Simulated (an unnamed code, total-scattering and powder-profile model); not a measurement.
**Cell from a noisy scan: CrSeS**

Simulated profile: kinematic lines, pseudo-Voigt shape with a Gaussian part from the instrument and a Lorentzian part 0.9λ/(D cos θ) + 4ε tan θ from the sample; no absorption or asymmetry.

Set-up: Co Kα1+Kα2 X-rays, λ = 1.789 Å (Kα1); 10° to 85° in steps of 0.013°; instrument width H² = U tan²θ + V tan θ + W with U = 0.00974, V = -0.00763, W = 0.00308 deg²; strongest peak 3000 counts, Poisson noise, background 1 % of it at low angle. The phase is pure CrSeS. A made-up structure: cell and coordinates come from a PBE relaxation of a made-up starting structure. Peaks picked from the smoothed scan:

```tsv
2θ (°)	height	FWHM (°)
14.227	100.0	0.070
28.667	3.8	0.104
38.884	18.0	0.088
39.804	3.1	0.074
43.335	13.5	0.083
45.836	9.7	0.080
52.046	11.1	0.099
55.670	10.9	0.088
59.358	2.2	0.103
68.256	1.4	0.159
69.790	4.7	0.110
71.653	2.4	0.136
76.464	1.0	0.205
78.102	1.0	0.158
82.858	1.0	0.114
```

Picked widths are read at half the prominence, so those of peaks with close neighbours or at the end of the range are artefacts. Each line has a Kα2 partner, which isn't picked apart here.

**Task.** Index the well-separated peaks and refine the cell.

On hexagonal axes (1/d² = 4(h² + hk + k²)/(3a²) + l²/c²) the peaks free of neighbours at other d are 14.227° = 003, 28.667° = 006, 38.884° = 101, 39.804° = 012, 43.335° = 104, 45.836° = 015, 52.046° = 107, 55.670° = 018, 59.358° = 0 0 12, 68.256° = 0 1 11, 69.790° = 110, 71.653° = 113, 76.464° = 0 0 15, 78.102° = 1 0 13, 82.858° = 021. Least squares on the picked positions gives a = 3.1275 Å, c = 21.6805 Å, r.m.s. 0.0118° in 2θ.

The simulation used a = 3.1273 Å, c = 21.6816 Å in R3m, with microstrain 0.0005; 20 lines above 0.2 % of the strongest lie in the range and 15 maxima were picked. The fitted edges miss the true ones by up to 0.0011 Å.

All indices obey -h+k+l=3n, so the lattice is rhombohedrally centred (R). The space group sets no further condition on zones or rows. Absences alone leave R3, R-3, R32, R3m and R-3m; intensities must choose among them.

Run time: 2.4 min on 4 threads of Arm Neoverse V1, shared host (unnamed code, cell relaxation, PBE, spin-polarised, CrSeS, 3 atoms, k-mesh 9×9×9, cutoff 420 eV).

[Logs are printed without paths, hosts, clocks, repeated set-up lines and the standing remarks that a program may print on its own settings, such as how far it seeks lower states.]

[A formula made up here can match a known compound.]
